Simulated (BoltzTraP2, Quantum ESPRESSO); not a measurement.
## CsH (invented, NiAs type): band edges, effective masses and transport

How do electrons and holes move in CsH (invented, NiAs type)? Find the band edges, their curvature and the transport coefficients against doping.

Calculated with Quantum ESPRESSO 7.5; DFT PBEsol, scalar-relativistic, plane waves, PseudoDojo norm-conserving pseudopotentials.

This is a report of a sequence of runs, with most program output left out.

## (1) Set-up

It takes space group P6_3/mmc (No. 194, hexagonal). The conventional cell has a = 4.342 Å, b = 4.342 Å, c = 7.077 Å, α = 90.00°, β = 90.00°, γ = 120.00°. Nearest to Cs lie 6 H at 3.07 Å. H has 6 Cs at 3.07 Å nearest. Farther neighbours are not listed.

As a file:

```cif
data_structure
_symmetry_space_group_name_H-M 'P6_3/mmc'
_symmetry_Int_Tables_number 194
_cell_length_a 4.3416
_cell_length_b 4.3416
_cell_length_c 7.0769
_cell_angle_alpha 90.000
_cell_angle_beta 90.000
_cell_angle_gamma 120.000
_cell_volume 115.53
loop_
_atom_site_label
_atom_site_type_symbol
_atom_site_symmetry_multiplicity
_atom_site_Wyckoff_symbol
_atom_site_fract_x
_atom_site_fract_y
_atom_site_fract_z
_atom_site_occupancy
Cs1 Cs 2 a 0.00000 0.00000 0.00000 1
H1 H 2 c 0.33333 0.66667 0.25000 1
```

## (2) A first look on a coarse mesh

A cheap first run: it tells metal from semiconductor and sets the mesh and the occupations of what follows.

File probe.in:

```
&control
   calculation = 'scf'
   prefix = 'x'
   outdir = './tmp'
   pseudo_dir = './pseudo'
   tprnfor = .true.
   tstress = .true.
   verbosity = 'high'
/
&system
   ibrav = 0
   nat = 4
   ntyp = 2
   ecutwfc = 72.0
   occupations = 'smearing'
   smearing = 'gaussian'
   degauss = 0.01
/
&electrons
   conv_thr = 1.0d-07
   mixing_beta = 0.7
   electron_maxstep = 100
/
ATOMIC_SPECIES
 Cs    132.9055  Cs.upf
 H       1.0080  H.upf
CELL_PARAMETERS angstrom
     4.341639769    0.000000000    0.000000000
    -2.170819884    3.759970334    0.000000000
     0.000000000    0.000000000    7.076870000
ATOMIC_POSITIONS crystal
 Cs     0.000000000   0.000000000   0.000000000
 Cs     0.000000000   0.000000000   0.500000000
 H      0.333333333   0.666666667   0.250000000
 H      0.666666667   0.333333333   0.750000000
K_POINTS automatic
 6 6 4 0 0 0
```

Command:

```sh
$ OMP_NUM_THREADS=1 mpirun -n 4 pw.x -nk 4 -in probe.in > probe.out
```

Elapsed: 11 s, on 4 MPI ranks of Arm Neoverse V2, shared host; peak memory 0.11 GiB; 45 s of CPU time.

This step gave:

```yaml
free_energy: -1303.7233 eV
energy_per_atom: -325.9308 eV
volume_per_atom: 28.88 Å³
pressure: 1.012 GPa
gap_on_the_ground_state_mesh: 1.879 eV
```

The cell starts compressed (1.0 GPa), and the mesh shows a gap of 1.88 eV.

## (3) Relaxation

Gaps and masses hang on the geometry, which is therefore relaxed at this level first.

relax.in, as its differences from probe.in of step 2:

```diff
@@ -1,3 +1,3 @@
 &control
-   calculation = 'scf'
+   calculation = 'vc-relax'
    prefix = 'x'
@@ -7,3 +7,5 @@
    tstress = .true.
-   verbosity = 'high'
+   forc_conv_thr = 2.0d-05
+   etot_conv_thr = 1.0d-07
+   nstep = 40
 /
@@ -14,10 +16,14 @@
    ecutwfc = 72.0
-   occupations = 'smearing'
-   smearing = 'gaussian'
-   degauss = 0.01
+   occupations = 'fixed'
+   nbnd = 12
 /
 &electrons
-   conv_thr = 1.0d-07
+   conv_thr = 1.0d-11
    mixing_beta = 0.7
    electron_maxstep = 100
+/
+&ions
+/
+&cell
+   press_conv_thr = 0.1
 /
```

Command:

```sh
$ OMP_NUM_THREADS=1 mpirun -n 4 pw.x -nk 4 -in relax.in > relax.out
```

Elapsed: 2.4 min, on 4 MPI ranks; peak memory 0.13 GiB; 9.5 min of CPU time.

The steps of the relaxation:

```
step  energy less that of the first step (eV)  largest force (eV/Å)  volume (Å³)
   1                                   0.0000                0.0000       115.53
   2                                  -0.0121                0.0000       116.12
   3                                  -0.0282                0.0000       117.00
   4                                  -0.0483                0.0000       118.29
   5                                  -0.0701                0.0000       120.18
   6                                  -0.0865                0.0000       122.90
   7                                  -0.0884                0.0000       123.89
   8                                  -0.0885                0.0000       123.95
   9                                  -0.0890                0.0000       123.78
  10                                  -0.0895                0.0000       123.16
  11                                  -0.0899                0.0000       122.27
  12                                  -0.0900                0.0000       121.83
  13                                  -0.0900                0.0000       121.79
  14                                  -0.0900                0.0000       121.80
  15                                  -0.0906                0.0000       121.80
```

```
conventional cell, symmetrised  before  after  change
                         a (Å)   4.342  4.280  -1.4 %
                         b (Å)   4.342  4.280  -1.4 %
                         c (Å)   7.077  7.678  +8.5 %
              volume (Å³/atom)   28.88  30.45  +5.4 %
```

Final coordinates:

```xyz
4
Lattice="4.2799 0.0000 0.0000 -2.1399 3.7065 0.0000 0.0000 0.0000 7.6785" Properties=species:S:1:pos:R:3 pbc="T T T"
Cs    0.0000    0.0000    0.0000
Cs    0.0000    0.0000    3.8392
H     0.0000    2.4710    1.9196
H     2.1399    1.2355    5.7588
```

This step gave:

```yaml
free_energy: -1303.8138 eV
energy_per_atom: -325.9535 eV
volume_per_atom: 30.45 Å³
pressure: 0.004667 GPa
gap_on_the_ground_state_mesh: 2.000 eV
```

The cell grew by 5.4 % in volume.

## (4) Ground state

The self-consistent density of the unstrained cell, on which its band runs build.

File scf.in:

```
&control
   calculation = 'scf'
   prefix = 'x'
   outdir = './tmp'
   pseudo_dir = './pseudo'
   tprnfor = .true.
   tstress = .true.
/
&system
   ibrav = 0
   nat = 4
   ntyp = 2
   ecutwfc = 72.0
   occupations = 'fixed'
   nbnd = 12
/
&electrons
   conv_thr = 1.0d-12
   mixing_beta = 0.7
   electron_maxstep = 100
/
ATOMIC_SPECIES
 Cs    132.9055  Cs.upf
 H       1.0080  H.upf
CELL_PARAMETERS angstrom
     4.279858540    0.000000000    0.000000000
    -2.139929270    3.706466221    0.000000000
     0.000000000    0.000000000    7.678451730
ATOMIC_POSITIONS crystal
 Cs     0.000000000   0.000000000   0.000000000
 Cs     0.000000000   0.000000000   0.500000000
 H      0.333333333   0.666666667   0.250000000
 H      0.666666667   0.333333333   0.750000000
K_POINTS automatic
 6 6 4 0 0 0
```

Command:

```sh
$ OMP_NUM_THREADS=1 mpirun -n 4 pw.x -nk 4 -in scf.in > scf.out
```

The job ended after 15 s (4 MPI ranks; peak memory 0.12 GiB; 58 s of CPU time).

At this level the gap is 2.00 eV on the k-mesh of the self-consistent run, which can miss the band edges.

## (5) Bands over the whole zone

A mesh of 18×18×8 points at fixed density shows where the extrema lie and feeds the interpolation.

nscf.in, as its differences from scf.in of step 4:

```diff
@@ -1,3 +1,4 @@
 &control
-   calculation = 'scf'
+  verbosity = 'high'
+   calculation = 'nscf'
    prefix = 'x'
@@ -5,6 +6,5 @@
    pseudo_dir = './pseudo'
-   tprnfor = .true.
-   tstress = .true.
 /
 &system
+  nbnd = 20
    ibrav = 0
@@ -14,5 +14,6 @@
    occupations = 'fixed'
-   nbnd = 12
 /
 &electrons
+  diago_full_acc = .true.
+  diago_thr_init = 1.0d-9
    conv_thr = 1.0d-12
@@ -34,2 +35,2 @@
 K_POINTS automatic
- 6 6 4 0 0 0
+ 18 18 8 0 0 0
```

Command:

```sh
$ OMP_NUM_THREADS=1 mpirun -n 4 pw.x -nk 4 -in nscf.in > nscf.out
```

The job ended after 2.4 min (4 MPI ranks; peak memory 0.08 GiB).

Numbers from this step:

```
gap on the band mesh : 2.000 eV
```

## (6) Bands along a path

Eigenvalues along a path through the zone show the dispersion between the points of the mesh.

A path through the symmetry points, for the eye.

bands.in, as its differences from nscf.in of step 5:

```diff
@@ -2,3 +2,3 @@
   verbosity = 'high'
-   calculation = 'nscf'
+   calculation = 'bands'
    prefix = 'x'
@@ -34,3 +34,12 @@
  H      0.666666667   0.333333333   0.750000000
-K_POINTS automatic
- 18 18 8 0 0 0
+K_POINTS crystal
+ 75
+   0.000000000  0.000000000  0.000000000 1
+   0.062500000  0.000000000  0.000000000 1
+   0.125000000  0.000000000  0.000000000 1
+   0.187500000  0.000000000  0.000000000 1
+   0.250000000  0.000000000  0.000000000 1
+   0.312500000  0.000000000  0.000000000 1
+   0.375000000  0.000000000  0.000000000 1
+   0.437500000  0.000000000  0.000000000 1
+      [... 67 more points cut here ...]
```

Command:

```sh
$ OMP_NUM_THREADS=1 mpirun -n 4 pw.x -nk 4 -in bands.in > bands.out
```

The job ended after 58 s (4 MPI ranks; peak memory 0.09 GiB; 3.8 min of CPU time).

Electronic bands along the path, in eV, zero at the Fermi or highest occupied level of the dense run; v1 is the highest filled band, c1 the lowest empty one:

```
    point     v2     v1    c1    c2    c3    c4
        Γ  -1.89  -0.14  2.44  3.42  4.86  4.86
  halfway  -1.17  -0.61  3.27  3.51  3.93  5.01
        M  -1.35   0.00  2.00  3.41  3.84  4.86
  halfway  -1.13  -0.23  2.41  3.85  3.86  4.01
        K  -0.69  -0.69  3.21  3.21  3.62  5.23
  halfway  -0.93  -0.77  3.36  3.80  4.01  4.16
        Γ  -1.89  -0.14  2.44  3.42  4.86  4.86
  halfway  -1.64  -0.46  2.82  3.61  4.97  4.97
        A  -1.08  -1.08  3.49  3.49  5.27  5.27
  halfway  -0.80  -0.80  3.35  3.35  4.91  4.91
        L  -0.73  -0.73  2.76  2.76  5.28  5.28
  halfway  -0.67  -0.67  3.10  3.10  4.96  4.96
        H  -0.62  -0.62  3.32  3.32  5.22  5.22
  halfway  -0.75  -0.75  3.52  3.52  4.53  4.53
        A  -1.08  -1.08  3.49  3.49  5.27  5.27
jump to L  -0.73  -0.73  2.76  2.76  5.28  5.28
  halfway  -1.17  -0.23  2.22  3.27  4.32  5.13
        M  -1.35   0.00  2.00  3.41  3.84  4.86
jump to H  -0.62  -0.62  3.32  3.32  5.22  5.22
  halfway  -0.66  -0.66  3.26  3.26  4.21  5.20
        K  -0.69  -0.69  3.21  3.21  3.62  5.23
```

On this path the gap is direct, 2.00 eV, with the valence top at M and the conduction bottom at M.

## (7) Curvature at the band edges

Central differences along 13 directions give the curvature at each extremum. Two step lengths are used, which the caption names.

bands.in, as its differences from that of step 6:

```diff
@@ -35,11 +35,11 @@
 K_POINTS crystal
- 75
-   0.000000000  0.000000000  0.000000000 1
-   0.062500000  0.000000000  0.000000000 1
-   0.125000000  0.000000000  0.000000000 1
-   0.187500000  0.000000000  0.000000000 1
-   0.250000000  0.000000000  0.000000000 1
-   0.312500000  0.000000000  0.000000000 1
-   0.375000000  0.000000000  0.000000000 1
-   0.437500000  0.000000000  0.000000000 1
-      [... 67 more points cut here ...]
+ 212
+   0.000000000 -0.500000000  0.000000000 1
+   0.027246426 -0.513623213  0.000000000 1
+   0.000000000 -0.476403903  0.000000000 1
+   0.000000000 -0.500000000  0.048882542 1
+   0.019266132 -0.492948106  0.000000000 1
+   0.019266132 -0.526318026  0.000000000 1
+   0.019266132 -0.509633066  0.034565177 1
+   0.019266132 -0.509633066 -0.034565177 1
+      [... 204 more points cut here ...]
```

It took 2.7 min on 4 MPI ranks; peak memory 0.09 GiB; 11 min of CPU time.

This step gave:

| Item | Value |
| --- | --- |
| gap | 2.000 eV |
| least direct gap at the extrema | 2.000 eV |

Principal masses from central differences at 0.008 and 0.03 1/Å; none where several bands meet, where no mass tensor could be fitted or where the gap at the point is too small for a parabola; 0.04 and 0.08 1/Å away from Γ, where the plane-wave count jumps with k. Band extrema:

```
      band  point  k1    k2  k3  valleys in the zone  degeneracy  E - E_VBM (eV)  direct gap there (eV)  m1 (m_e)  m2 (m_e)  m3 (m_e)  DOS mass of one valley (m_e)  conductivity mass (m_e)  non-parabolicity (1/eV)
conduction      M   0  -0.5   0                    3           1               2                      2     0.377     0.518     0.663                         0.506                    0.492                        -
conduction      Γ   0     0   0                    1           1           2.436                  2.577     0.354     0.437     0.437                         0.407                    0.405                        -
   valence      M   0  -0.5   0                    3           1               0                      2     0.487     0.623     0.883                         0.645                    0.626                        -
   valence      Γ   0     0   0                    1           1         -0.1414                  2.577     0.427     0.879     0.879                         0.691                     0.65                        -
```

Cartesian directions of the cell. Directional masses, by row:

```
      band  point  branch from the edge  offset from the edge (eV)  m along 100 (m_e)  m along 010 (m_e)  m along 001 (m_e)  m along 110 (m_e)  m along 101 (m_e)  m along 011 (m_e)  m along 111 (m_e)
conduction      M                     1                          0              0.518              0.376              0.663              0.436              0.581              0.481              0.492
conduction      Γ                     1                          0              0.437              0.436              0.354              0.437              0.391              0.391              0.405
   valence      M                     1                          0              0.882              0.487              0.621              0.627              0.731              0.548              0.627
   valence      Γ                     1                          0              0.879              0.878              0.427              0.879              0.574              0.574              0.651
```

Band alignment, in eV, zero at the valence-band maximum:

```
              energy (eV)
conduction M         2.00
conduction Γ         2.44
   valence M         0.00
   valence Γ        -0.14
```

The refined gap is 2.000 eV, within a few meV of the value on the ground-state mesh. Spin–orbit coupling is left out, and with these heavy atoms it can move the edges and change the masses.

(Part 1 of 3 ends here.)

[Launcher and loader lines and one remark on files are left out of these logs.]

[Logs are printed without paths, hosts, clocks, repeated set-up lines and the standing remarks that a program may print on its own settings, such as how far it seeks lower states.]

[Hosts, paths, dates, database ids (printed as entryN), source tags and the programs' standing remarks are cut or masked in the printed files.]
